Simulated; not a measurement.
# NiS2 monolayer (2H): phonon inputs changed, part 2 of 2

Which inputs matter for the phonons of NiS2 monolayer (2H), and which break the run?

DFT LDA, scalar-relativistic, plane waves, PAW.

So far, highest frequency on the path or at a solved wavevector (cm⁻¹): step 3 (the dispersion) 414.

## (5) Test: coarser exchange-correlation grid

The change under test: coarser exchange-correlation grid. A coarse grid for exchange and correlation breaks translation symmetry slightly, which shows in the acoustic modes. Against the base run the input also has a 2×2×1 q mesh.

File input.yaml:

```yaml
crystal:
  lattice:
    - [3.4050762795, 0.0, 0.0]
    - [-1.7025381397, 2.9488825598, 0.0]
    - [0.0, 0.0, 30.0]
  atoms:
    - { symbol: Ni, position: [0.3333333333, 0.6666666667, 0.3333333333] }
    - { symbol: S, position: [0.6666666667, 0.3333333333, 0.3689680748] }
    - { symbol: S, position: [0.6666666667, 0.3333333333, 0.2976985918] }
  periodic: [true, true, false]
kpoints:
  mp_grid: { grid: [18, 18, 1] }
hamiltonian:
  xc: lda
scf:
  occupations: { method: methfessel_paxton, width: 0.15 }
output:
  eigenvalues: true
phonons:
  method: dfpt
  qmesh: [2, 2, 1]
  temperatures: { t_max: 1000, t_step: 50 }
  qpath:
    path:
      - [0.0, 0.0, 0.0]
      - [0.5, 0.0, 0.0]
      - [0.33333333, 0.33333333, 0.0]
      - [0.0, 0.0, 0.0]
    npoints: 10
basis:
  xc_grid: 1
```

On the command line:

```
$ dft run input.yaml --threads 8 --pin off --max-ram 14336MiB --backend cpu --events-out ev --progress --plain --runs-dir out
```

Numbers of over 12 decimals in the logs are rounded to 6 here.

Output:

```text
[...]
Crystal: 3 atoms, lattice volume = 301.235 Å³
Basis set: ecut = 420 eV, 5909 PW (Γ)
Bands: 19, of which v1, the nominal top of the filled ones, is band 15 counted from 1 (14 counted from 0)
Symmetry: 12 space group operations
k-points: 37 of 324 (time reversal used)
[...]
SCF iter   1: F=—  HF=-7512.714742 eV  |F-HF|=—  |Δ(HF+E_count)|=         —  Δρ=9.27e-3  dr2=3.21e-1  ethr=1.77e-3  ⟨swp⟩=12.3  Hψ=5831  notcnv=0
[...]
SCF iter  11: F=-7512.676190 eV  HF=-7512.676190 eV  |F-HF|=3.82e-11  |Δ(HF+E_count)|=   1.24e-9  S|Δr|=    0.00e0  Δρ=5.36e-8  dr2=4.16e-12  ethr=1.00e-12  ⟨swp⟩=10.5  Hψ=5708  notcnv=0
SCF 1 converged in 11 iterations: F = -7512.676190 eV  dr2 = 4.16e-12
[...]
SCF converged after 11 iterations
[...]
Free energy (F): -7512.676190 eV
[...]
Internal energy: -7512.677059 eV  (E = F + TS)
E sigma→0 (E₀):  -7512.676407 eV
Entropy (-TS):   0.000868 eV (0.289 meV/atom)
Fermi energy:    -4.112466 eV
[...]
--- Band table (eV; the first three rows and the last of 37) ---
  k-point 0: bands = [... 11 lower, -6.0102, -4.2273, -3.9759, -3.9759, -3.7707, -3.7707, -1.6188, -0.5018]
  k-point 1: bands = [... 11 lower, -6.0303, -4.2294, -4.1553, -4.0540, -3.8570, -3.7526, -1.3937, -0.4525]
  k-point 2: bands = [... 11 lower, -6.0950, -4.5445, -4.4134, -4.2662, -3.8853, -3.7027, -0.9019, -0.3051]
  k-point 36: bands = [... 11 lower, -6.9738, -6.8999, -6.6992, -5.6149, -4.1536, -2.0403, 1.0180, 1.7254]
[...]
ASR residual: 2.676e-2 → 0.000e0 eV/Å²; symmetrization residual: 5.456e-3 eV/Å²
  ASR residual per site (eV/Å²): 2.68e-2 1.78e-2 1.78e-2
  Γ frequencies (cm⁻¹): 0.00 0.00 0.00 178.49 203.87 203.87 261.30 261.30 390.77
--- Phonons (arbitrary-q DFPT): 2 irreducible q on the 2×2×1 mesh ---
[...]
interpolated dispersion: 31 rows × 9 modes
[...]
```

Elapsed: 70 s, on 8 threads of Arm Neoverse V1, shared host; peak memory 1.7 GiB.

Numbers from this step:

```yaml
sum_rule_residual_before_enforcement: 0.02676 eV/Å²
highest_frequency_on_the_path_or_at_a_solved_wavevector: 415 cm⁻¹
mean_frequency: 212.6 cm⁻¹
highest_optical_mode_at_the_zone_centre_no_lo_to_term: 390.8 cm⁻¹
lowest_mode_on_the_q_mesh_acoustic_modes_at_gamma_apart: 78.75 cm⁻¹
zero_point_energy_per_atom: 39.53 meV
heat_capacity_at_300_k: 22.53 J/(mol atoms K)
vibrational_entropy_at_300_k: 29.31 J/(mol atoms K)
edges_of_the_widest_gap_between_branches_on_path_and_mesh: 317.6, 390.8 cm⁻¹
```

Frequencies (cm⁻¹) solved at each irreducible wavevector; negative means imaginary. Frequencies by wavevector, by row:

| q in reciprocal lattice units | star | mode 1 | mode 2 | mode 3 | mode 4 | mode 5 | mode 6 | mode 7 | mode 8 | mode 9 |
| --- | --- | --- | --- | --- | --- | --- | --- | --- | --- | --- |
| 0 0 0 | 1 | 0 | 0 | 0 | 178.5 | 203.9 | 203.9 | 261.3 | 261.3 | 390.8 |
| 0 -0.5 0 | 3 | 78.8 | 116.3 | 117.8 | 198.7 | 204.4 | 266.7 | 292.9 | 301.1 | 413.7 |

Patterns of degenerate modes are one choice out of their space. Modes at Γ, with each element's share of the kinetic energy:

| mode | frequency (cm⁻¹) | symmetry | Ni % | S % |
| --- | --- | --- | --- | --- |
| 1 | 0.0 | acoustic | 48 | 52 |
| 2 | 0.0 | acoustic | 48 | 52 |
| 3 | 0.0 | acoustic | 48 | 52 |
| 4 | 178.5 | A2'' | 52 | 48 |
| 5 | 203.9 | E'' | 0 | 100 |
| 6 | 203.9 | E'' | 0 | 100 |
| 7 | 261.3 | E' | 52 | 48 |
| 8 | 261.3 | E' | 52 | 48 |
| 9 | 390.8 | A1' | 0 | 100 |

With coarser exchange-correlation grid the modes at Γ move by up to 1.0 cm⁻¹.

## (6) Test: response accuracy low

The change under test: response accuracy low. The key sets when the response loops end. Against the base run the input also has a 2×2×1 q mesh.

input.yaml: that of step 5 with these lines changed.

```diff
@@ -29,3 +29,2 @@
     npoints: 10
-basis:
-  xc_grid: 1
+  response_accuracy: low
```

Output:

```text
[...]
Crystal: 3 atoms, lattice volume = 301.235 Å³
Basis set: ecut = 420 eV, 5909 PW (Γ), exchange–correlation on 48×48×432 points (8 copies of the dense FFT grid, shifted against one another)
Bands: 19, of which v1, the nominal top of the filled ones, is band 15 counted from 1 (14 counted from 0)
Symmetry: 12 space group operations
k-points: 37 of 324 (time reversal used)
[...]
SCF iter   1: F=—  HF=-7512.714741 eV  |F-HF|=—  |Δ(HF+E_count)|=         —  Δρ=9.27e-3  dr2=3.21e-1  ethr=1.77e-3  ⟨swp⟩=12.3  Hψ=5831  notcnv=0
[...]
SCF iter  11: F=-7512.676180 eV  HF=-7512.676180 eV  |F-HF|=1.75e-10  |Δ(HF+E_count)|=   2.68e-9  S|Δr|=    0.00e0  Δρ=2.79e-8  dr2=3.32e-12  ethr=1.00e-12  ⟨swp⟩=11.2  Hψ=5830  notcnv=0
SCF 1 converged in 11 iterations: F = -7512.676180 eV  dr2 = 3.32e-12
[...]
SCF converged after 11 iterations
[...]
Free energy (F): -7512.676180 eV
[...]
Internal energy: -7512.677049 eV  (E = F + TS)
E sigma→0 (E₀):  -7512.676397 eV
Entropy (-TS):   0.000869 eV (0.290 meV/atom)
Fermi energy:    -4.112499 eV
[...]
--- Band table (eV; the first three rows and the last of 37) ---
  k-point 0: bands = [... 11 lower, -6.0103, -4.2274, -3.9759, -3.9759, -3.7707, -3.7707, -1.6188, -0.5030]
  k-point 1: bands = [... 11 lower, -6.0303, -4.2294, -4.1554, -4.0540, -3.8570, -3.7527, -1.3937, -0.4537]
  k-point 2: bands = [... 11 lower, -6.0951, -4.5446, -4.4135, -4.2662, -3.8853, -3.7028, -0.9020, -0.3063]
  k-point 36: bands = [... 11 lower, -6.9738, -6.8999, -6.6993, -5.6149, -4.1536, -2.0403, 1.0180, 1.7254]
[...]
ASR residual: 1.737e-4 → 0.000e0 eV/Å²; symmetrization residual: 4.420e-5 eV/Å²
  ASR residual per site (eV/Å²): 9.45e-5 1.74e-4 1.74e-4
  Γ frequencies (cm⁻¹): 0.00 0.00 0.00 178.48 204.91 204.91 261.30 261.30 390.57
--- Phonons (arbitrary-q DFPT): 2 irreducible q on the 2×2×1 mesh ---
[...]
interpolated dispersion: 31 rows × 9 modes
[...]
```

The job ended after 74 s (8 threads; peak memory 1.8 GiB).

This step gave:

```
sum-rule residual before enforcement                       : 1.74e-4 eV/Å²
highest frequency on the path or at a solved wavevector    : 414.8 cm⁻¹
mean frequency                                             : 212.8 cm⁻¹
highest optical mode at the zone centre (no LO-TO term)    : 390.6 cm⁻¹
lowest mode on the q mesh (acoustic modes at Γ apart)      : 78.76 cm⁻¹
zero-point energy per atom                                 : 39.56 meV
vibrational entropy at 300 K                               : 29.29 J/(mol atoms K)
edges of the widest gap between branches, on path and mesh : 317.6, 390.6 cm⁻¹
```

Frequencies (cm⁻¹) solved at each irreducible wavevector; negative means imaginary. Frequencies by wavevector, by row:

| q in reciprocal lattice units | star | mode 1 | mode 2 | mode 3 | mode 4 | mode 5 | mode 6 | mode 7 | mode 8 | mode 9 |
| --- | --- | --- | --- | --- | --- | --- | --- | --- | --- | --- |
| 0 0 0 | 1 | 0 | 0 | 0 | 178.5 | 204.9 | 204.9 | 261.3 | 261.3 | 390.6 |
| 0 -0.5 0 | 3 | 78.8 | 116.4 | 117.7 | 198.7 | 205.4 | 267.1 | 292.9 | 301.1 | 413.5 |

Patterns of degenerate modes are one choice out of their space. The modes at Γ (shares of kinetic energy by element, %):

| mode | frequency (cm⁻¹) | symmetry | Ni % | S % |
| --- | --- | --- | --- | --- |
| 1 | 0.0 | acoustic | 48 | 52 |
| 2 | 0.0 | acoustic | 48 | 52 |
| 3 | 0.0 | acoustic | 48 | 52 |
| 4 | 178.5 | A2'' | 52 | 48 |
| 5 | 204.9 | E'' | 0 | 100 |
| 6 | 204.9 | E'' | 0 | 100 |
| 7 | 261.3 | E' | 52 | 48 |
| 8 | 261.3 | E' | 52 | 48 |
| 9 | 390.6 | A1' | 0 | 100 |

With response accuracy low the modes at Γ move by less than 0.1 cm⁻¹.

## (7) Outcome

- highest optical mode at the zone centre (no LO-TO term), base: 391 cm⁻¹
- lowest optical zone-centre mode, base: 178 cm⁻¹
- highest optical mode at the zone centre (no LO-TO term), coarser exchange-correlation grid: 391 cm⁻¹
- lowest optical zone-centre mode, coarser exchange-correlation grid: 178 cm⁻¹
- highest optical mode at the zone centre (no LO-TO term), response accuracy low: 391 cm⁻¹
- lowest optical zone-centre mode, response accuracy low: 178 cm⁻¹

Of the tests that ran, the largest move (15.9 cm⁻¹) comes with looser force threshold. With finite displacements and looser force threshold in place of linear response, the modes at Γ move by up to 15.9 cm⁻¹, and the result is not to be trusted. With coarser exchange-correlation grid the modes at Γ move by up to 1.0 cm⁻¹. With response accuracy low the modes at Γ move by less than 0.1 cm⁻¹. With no gap, or one that is small against the smearing, the frequencies hang on the k mesh and the smearing, most of all near Kohn anomalies. The phonon runs are without spin polarisation, although Ni often carries a moment. In a sheet or slab the interpolated bending branch near Γ is rough, since the rotational sum rule isn't imposed. A phonon run warned that its eigensolver left some bands unconverged in a pass. The starting cell was built on a prototype and not taken from a measurement. These are harmonic frequencies at zero temperature: anharmonic shifts, linewidths and thermal expansion are left out.

[Logs are printed without paths, hosts, clocks, repeated set-up lines and the standing remarks that a program may print on its own settings, such as how far it seeks lower states.]

[Hosts, paths, dates, database ids (printed as entryN), source tags and the programs' standing remarks are cut or masked in the printed files.]
